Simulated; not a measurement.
# Site preference of a vacancy of Li in C(100)/Li2S(111) interface (159 atoms), part 2 of 3

Aim: make a vacancy of Li at several sites of C(100)/Li2S(111) interface (159 atoms), relax each, and compare their energies.

Kohn-Sham DFT, PBE, PAW (set soft_2), plane waves.

So far. Step 2 (Single point at the start): The r.m.s. force at the start is 1.0 eV/Å. Step 3 (Relaxation): The relaxation converged after 16 steps, 40.3 eV below its start, with a largest force component of 0.033 eV/Å.

## Step 5: Vacancy of Li, site Li152

The site has 4 bonded neighbours (CS3) at 2.40 Å on average, by cutoffs that count no bonds between two metal atoms or like ions, in the Li2S. The change is made in the relaxed cell and the atoms are relaxed again.

File input.yaml:

```yaml
crystal:
  lattice:
    - [14.6324, 0.0, 0.0]
    - [-1.7049, 6.85476, 0.0]
    - [0.0, 0.0, 16.4769]
  atoms:
    [... atom lines 1 to 148 left out ...]
    - { symbol: Li, position: [0.2819, 0.08766, 0.78323] }
    - { symbol: Li, position: [0.27937, 0.75123, 0.87681] }
    - { symbol: S, position: [0.9922, 0.63411, 0.43031] }
    - { symbol: Li, position: [0.99408, 0.96195, 0.48431] }
    - { symbol: S, position: [0.9941, 0.94744, 0.6328] }
    - { symbol: Li, position: [0.00161, 0.62416, 0.58162] }
    - { symbol: Li, position: [0.99934, 0.29225, 0.67315] }
    [... atom lines 156 to 158 left out ...]
kpoints:
  mp_grid: { grid: [1, 2, 1] }
hamiltonian:
  xc: pbe
scf:
  occupations: { method: gaussian, width: 0.05 }
output:
  forces: true
  eigenvalues: true
relax:
  f_tol: 0.05
  max_steps: 90
```

Command:

```
$ dft run input.yaml --threads 4 --pin off --max-ram 15872MiB --backend cpu --events-out ev --progress --plain --runs-dir out
```

Numbers of over 12 decimals in the logs are rounded to 6 here.

Log:

```text
[...]
Crystal: 158 atoms, lattice volume = 1652.659 Å³
Basis set: ecut = 420 eV, 32283 PW (Γ), exchange–correlation on 200×96×240 points (8 copies of the dense FFT grid, shifted against one another)
Bands: 475, of which v1, the nominal top of the filled ones, is band 317 counted from 1 (316 counted from 0)
Symmetry: 1 space group operations
[...]
k-points: 2
[...]
SCF iter   1: F=—  HF=-51429.049647 eV  |F-HF|=—  |Δ(HF+E_count)|=         —  Δρ=1.32e-2  dr2=8.55e0  ethr=1.77e-3  ⟨swp⟩=6.0  Hψ=4244  notcnv=0  defer=268
[...]
SCF iter  10: F=-51427.818319 eV  HF=-51427.818340 eV  |F-HF|=2.10e-5  |Δ(HF+E_count)|=   6.31e-6  Δρ=2.27e-5  dr2=2.42e-5  ethr=9.87e-9  ⟨swp⟩=20.5  Hψ=6434  notcnv=0
SCF 1 converged in 10 iterations: F = -51427.818319 eV  dr2 = 2.42e-5
[...]
relax step   1: F+E_penalty+E_count = -51427.81831870 eV  Δ(F+E_penalty+E_count) = +0.000e0 eV  max|allowed force component| = 5.633e-1 eV/Å  Δτ_max = 0.0000 Å  (10 SCF iters, dr2 threshold 6.25e-5 eV, accepted)
[...]
relax step   2: F+E_penalty+E_count = -51428.18104197 eV  Δ(F+E_penalty+E_count) = -3.627e-1 eV  max|allowed force component| = 3.940e-1 eV/Å  Δτ_max = 0.1924 Å  (8 SCF iters, dr2 threshold 1.98e-5 eV, accepted)
[...]
relax step   3: F+E_penalty+E_count = -51428.42956881 eV  Δ(F+E_penalty+E_count) = -2.485e-1 eV  max|allowed force component| = 6.146e-1 eV/Å  Δτ_max = 0.1948 Å  (9 SCF iters, dr2 threshold 9.70e-6 eV, accepted)
relax step   4: F+E_penalty+E_count = -51428.71236421 eV  Δ(F+E_penalty+E_count) = -2.828e-1 eV  max|allowed force component| = 9.742e-1 eV/Å  Δτ_max = 0.1948 Å  (8 SCF iters, dr2 threshold 1.00e-4 eV, accepted)
relax step   5: F+E_penalty+E_count = -51429.12279029 eV  Δ(F+E_penalty+E_count) = -4.104e-1 eV  max|allowed force component| = 1.270e0 eV/Å  Δτ_max = 0.1946 Å  (8 SCF iters, dr2 threshold 1.00e-4 eV, accepted)
relax step   6: F+E_penalty+E_count = -51429.63750207 eV  Δ(F+E_penalty+E_count) = -5.147e-1 eV  max|allowed force component| = 5.637e-1 eV/Å  Δτ_max = 0.1947 Å  (8 SCF iters, dr2 threshold 1.00e-4 eV, accepted)
relax step   7: F+E_penalty+E_count = -51429.81792654 eV  Δ(F+E_penalty+E_count) = -1.804e-1 eV  max|allowed force component| = 1.644e0 eV/Å  Δτ_max = 0.1947 Å  (9 SCF iters, dr2 threshold 6.26e-5 eV, accepted)
relax step   8: F+E_penalty+E_count = -51430.00301885 eV  Δ(F+E_penalty+E_count) = -1.851e-1 eV  max|allowed force component| = 2.281e-1 eV/Å  Δτ_max = 0.1930 Å  (8 SCF iters, dr2 threshold 1.00e-4 eV, accepted)
relax step   9: F+E_penalty+E_count = -51429.88154901 eV  Δ(F+E_penalty+E_count) = +1.215e-1 eV  max|allowed force component| = 1.333e0 eV/Å  Δτ_max = 0.2000 Å  (12 SCF iters, dr2 threshold 3.25e-6 eV, rejected (line search))
relax step  10: F+E_penalty+E_count = -51430.06322187 eV  Δ(F+E_penalty+E_count) = -6.020e-2 eV  max|allowed force component| = 1.304e-1 eV/Å  Δτ_max = 0.0955 Å  (14 SCF iters, accepted)
relax step  11: F+E_penalty+E_count = -51430.09799006 eV  Δ(F+E_penalty+E_count) = -3.477e-2 eV  max|allowed force component| = 1.050e-1 eV/Å  Δτ_max = 0.0951 Å  (13 SCF iters, accepted)
relax step  12: F+E_penalty+E_count = -51430.14835181 eV  Δ(F+E_penalty+E_count) = -5.036e-2 eV  max|allowed force component| = 1.648e-1 eV/Å  Δτ_max = 0.1455 Å  (11 SCF iters, dr2 threshold 3.60e-6 eV, accepted)
relax step  13: F+E_penalty+E_count = -51430.22188468 eV  Δ(F+E_penalty+E_count) = -7.353e-2 eV  max|allowed force component| = 3.144e-1 eV/Å  Δτ_max = 0.1943 Å  (8 SCF iters, dr2 threshold 1.76e-5 eV, accepted)
relax step  14: F+E_penalty+E_count = -51430.31949864 eV  Δ(F+E_penalty+E_count) = -9.761e-2 eV  max|allowed force component| = 4.347e-1 eV/Å  Δτ_max = 0.1949 Å  (7 SCF iters, dr2 threshold 9.88e-5 eV, accepted)
relax step  15: F+E_penalty+E_count = -51430.43137455 eV  Δ(F+E_penalty+E_count) = -1.119e-1 eV  max|allowed force component| = 4.430e-1 eV/Å  Δτ_max = 0.1949 Å  (7 SCF iters, dr2 threshold 1.00e-4 eV, accepted)
relax step  16: F+E_penalty+E_count = -51430.52781832 eV  Δ(F+E_penalty+E_count) = -9.644e-2 eV  max|allowed force component| = 2.276e-1 eV/Å  Δτ_max = 0.1948 Å  (8 SCF iters, dr2 threshold 1.00e-4 eV, accepted)
relax step  17: F+E_penalty+E_count = -51430.57676819 eV  Δ(F+E_penalty+E_count) = -4.895e-2 eV  max|allowed force component| = 3.975e-1 eV/Å  Δτ_max = 0.2000 Å  (9 SCF iters, dr2 threshold 1.37e-5 eV, accepted)
relax step  18: F+E_penalty+E_count = -51430.60549561 eV  Δ(F+E_penalty+E_count) = -2.873e-2 eV  max|allowed force component| = 2.234e-1 eV/Å  Δτ_max = 0.1211 Å  (9 SCF iters, dr2 threshold 4.17e-5 eV, accepted)
relax step  19: F+E_penalty+E_count = -51430.62832011 eV  Δ(F+E_penalty+E_count) = -2.282e-2 eV  max|allowed force component| = 1.103e-1 eV/Å  Δτ_max = 0.0469 Å  (9 SCF iters, dr2 threshold 1.58e-5 eV, accepted)
relax step  20: F+E_penalty+E_count = -51430.65876028 eV  Δ(F+E_penalty+E_count) = -3.044e-2 eV  max|allowed force component| = 1.220e-1 eV/Å  Δτ_max = 0.1361 Å  (12 SCF iters, dr2 threshold 2.97e-6 eV, accepted)
relax step  21: F+E_penalty+E_count = -51430.68258550 eV  Δ(F+E_penalty+E_count) = -2.383e-2 eV  max|allowed force component| = 2.325e-1 eV/Å  Δτ_max = 0.1944 Å  (14 SCF iters, dr2 threshold 3.63e-6 eV, accepted)
relax step  22: F+E_penalty+E_count = -51430.69890156 eV  Δ(F+E_penalty+E_count) = -1.632e-2 eV  max|allowed force component| = 2.928e-1 eV/Å  Δτ_max = 0.0629 Å  (8 SCF iters, dr2 threshold 5.41e-5 eV, accepted)
relax step  23: F+E_penalty+E_count = -51430.71233339 eV  Δ(F+E_penalty+E_count) = -1.343e-2 eV  max|allowed force component| = 3.122e-1 eV/Å  Δτ_max = 0.0795 Å  (8 SCF iters, dr2 threshold 8.57e-5 eV, accepted)
relax step  24: F+E_penalty+E_count = -51430.71955489 eV  Δ(F+E_penalty+E_count) = -7.221e-3 eV  max|allowed force component| = 2.668e-1 eV/Å  Δτ_max = 0.0767 Å  (8 SCF iters, dr2 threshold 9.75e-5 eV, accepted)
relax step  25: F+E_penalty+E_count = -51430.72810851 eV  Δ(F+E_penalty+E_count) = -8.554e-3 eV  max|allowed force component| = 1.763e-1 eV/Å  Δτ_max = 0.1319 Å  (8 SCF iters, dr2 threshold 5.20e-5 eV, accepted)
relax step  26: F+E_penalty+E_count = -51430.73248429 eV  Δ(F+E_penalty+E_count) = -4.376e-3 eV  max|allowed force component| = 2.382e-1 eV/Å  Δτ_max = 0.1650 Å  (9 SCF iters, dr2 threshold 1.36e-5 eV, accepted)
relax step  27: F+E_penalty+E_count = -51430.73849680 eV  Δ(F+E_penalty+E_count) = -6.013e-3 eV  max|allowed force component| = 1.929e-1 eV/Å  Δτ_max = 0.0318 Å  (5 SCF iters, dr2 threshold 2.48e-5 eV, accepted)
relax step  28: F+E_penalty+E_count = -51430.74126996 eV  Δ(F+E_penalty+E_count) = -2.773e-3 eV  max|allowed force component| = 1.238e-1 eV/Å  Δτ_max = 0.0236 Å  (5 SCF iters, dr2 threshold 2.44e-5 eV, accepted)
relax step  29: F+E_penalty+E_count = -51430.74310775 eV  Δ(F+E_penalty+E_count) = -1.838e-3 eV  max|allowed force component| = 4.883e-2 eV/Å  Δτ_max = 0.0359 Å  (7 SCF iters, dr2 threshold 6.32e-6 eV, accepted)
[...]
relax step  30: F+E_penalty+E_count = -51430.74310937 eV  Δ(F+E_penalty+E_count) = -1.620e-6 eV  max|allowed force component| = 4.868e-2 eV/Å  Δτ_max = 0.0000 Å  (5 SCF iters, accepted)
SCF converged after 5 iterations
Free energy (F): -51430.743109 eV
[...]
Internal energy: -51430.740223 eV  (E = F + TS)
E sigma→0 (E₀):  -51430.741666 eV
Entropy (-TS):   -0.002887 eV (-0.018 meV/atom)
Fermi energy:    6.115547 eV
[...]
--- Forces (eV/Å), atoms counted from 1 ---
  atom   1  C     -0.00283605    -0.00702431     0.00409614
  atom   2  C      0.00470751     0.00123980     0.00258188
  atom   3  C      0.00336292    -0.00543363     0.00418950
  atom   4  C      0.00351449     0.00557247    -0.00450436
  atom   5  C     -0.00296439     0.00608165     0.00106974
  atom   6  C      0.00387070     0.00045416    -0.00441494
  atom   7  C     -0.00280211    -0.00314206     0.00986883
  atom   8  C      0.00260942     0.00638008    -0.00773203
  atom   9  C      0.00055231    -0.00084946     0.00348029
  atom  10  C      0.00211341    -0.00040250     0.00209903
  atom  11  C     -0.00346022    -0.00115620     0.00069162
  atom  12  C      0.01815344    -0.00157570     0.00284749
  atom  13  C      0.00467081    -0.00196975    -0.00089467
  atom  14  C      0.00210792    -0.00328492     0.00050229
[...]
atom 157  Li    -0.00591544     0.00136145     0.00145842
  atom 158  Li    -0.00144636    -0.00353500    -0.00096875
  max |Σ_I F_I| component: 1.84e-4 eV/Å
--- Band table (eV) ---
[...]
--- Relaxed structure (30 steps of the walk, 29 accepted, 0 SCFs on fresh bases) ---
  F+E_penalty+E_count = -51430.74310937 eV   max|allowed force component| = 4.868e-2 eV/Å
  atoms:
    - { symbol: C, position: [0.965094, 0.011885, 0.999245] }
    - { symbol: C, position: [0.909786, 0.346764, 0.059443] }
    - { symbol: C, position: [-0.031493, 0.248458, 0.114549] }
    - { symbol: C, position: [0.912017, 0.097372, 0.163346] }
[...]
- { symbol: Li, position: [0.081296, 0.585887, 0.888351] }
```

The job ended after 24 min (4 threads of AMD EPYC 9R14 (Zen 4), shared host; peak memory 7.6 GiB; 88 min of CPU time).

The relaxation converged after 30 steps, 2.92 eV below its start, with a largest force component of 0.049 eV/Å.

The surroundings of the place of the removed atom, after relaxation: 10 atoms, nearest first, with positions taken from that point. Atoms keep their numbers of the cell before the removal, where the removed atom was number 152.

```csv
atom,x,y,z,distance (Å)
Li108,-1.12,0.36,0.23,1.20
S106,-0.95,-1.87,0.95,2.30
C60,-1.31,0.36,-1.86,2.31
S151,0.23,2.45,-0.18,2.47
Li153,1.33,-1.92,1.33,2.69
C6,1.22,-1.18,-2.17,2.76
C17,-0.73,1.45,-2.65,3.11
C24,-0.11,2.56,-1.87,3.17
C11,1.52,0.11,-2.86,3.24
Li98,-3.11,-1.24,0.13,3.35
```

The largest move is 1.78 Å, by Li108.

## Step 6: Vacancy of Li, site Li147

The site has 4 bonded neighbours (S4) at 2.48 Å on average, in the Li2S. 

Input and log are left out; they have the form of those shown for this kind of step.

It took 24 min on 4 threads of AMD EPYC 9R14 (Zen 4), shared host; peak memory 7.6 GiB; 1.5 h of CPU time.

The relaxation converged after 31 steps, 2.85 eV below its start, with a largest force component of 0.039 eV/Å.

## Step 7: Vacancy of Li, site Li153

The site has 4 bonded neighbours (S4) at 2.45 Å on average, in the Li2S. 

Input and log are left out; they have the form of those shown for this kind of step.

It took 9.4 min on 4 threads of AMD EPYC 9R14 (Zen 4), shared host; peak memory 7.5 GiB.

The relaxation converged after 12 steps, 2.55 eV below its start, with a largest force component of 0.038 eV/Å.

The surroundings of the place of the removed atom, after relaxation: 10 atoms, nearest first, with positions taken from that point. Atoms keep their numbers of the cell before the removal, where the removed atom was number 153.

```csv
atom,x,y,z,distance (Å)
Li152,-0.44,1.84,-1.56,2.46
S154,0.09,-0.06,2.53,2.54
S106,-2.42,0.70,-0.74,2.62
Li110,-2.05,0.63,1.59,2.67
S133,1.82,1.88,-0.60,2.69
Li137,1.74,1.58,1.67,2.88
Li134,2.51,-0.13,-1.46,2.91
Li107,-2.02,-1.47,-1.61,2.97
S151,1.18,-2.09,-1.83,3.02
Li155,0.72,-2.25,2.01,3.10
```

The largest move is 1.16 Å, by S151.

## Step 8: Vacancy of Li, site Li141

The site has 4 bonded neighbours (CS3) at 2.52 Å on average, in the Li2S. 

Input and log are left out; they have the form of those shown for this kind of step.

It took 24 min on 4 threads of AMD EPYC 9R14 (Zen 4), shared host; peak memory 7.5 GiB; 1.5 h of CPU time.

The relaxation converged after 32 steps, 2.07 eV below its start, with a largest force component of 0.030 eV/Å.

The surroundings of the place of the removed atom, after relaxation: 11 atoms, nearest first, with positions taken from that point. Atoms keep their numbers of the cell before the removal, where the removed atom was number 141.

```csv
atom,x,y,z,distance (Å)
Li158,-0.54,-1.08,-1.43,1.87
S157,-1.74,0.83,-1.00,2.18
C13,-1.17,1.11,2.18,2.71
Li140,0.15,2.24,-1.55,2.72
S139,1.27,-2.35,-0.95,2.83
C7,1.99,-0.78,2.18,3.06
C50,-1.36,-0.28,2.74,3.07
C1,-2.07,-1.25,1.91,3.08
S148,2.40,1.79,-0.75,3.08
Li149,2.74,-0.52,-1.43,3.13
Li114,-3.11,-0.75,0.15,3.21
```

The largest move is 1.16 Å, by S151.

[end of part 2 of 3]

[Logs are printed without paths, hosts, clocks, repeated set-up lines and the standing remarks that a program may print on its own settings, such as how far it seeks lower states.]

[Hosts, paths, dates, database ids (printed as entryN), source tags and the programs' standing remarks are cut or masked in the printed files.]
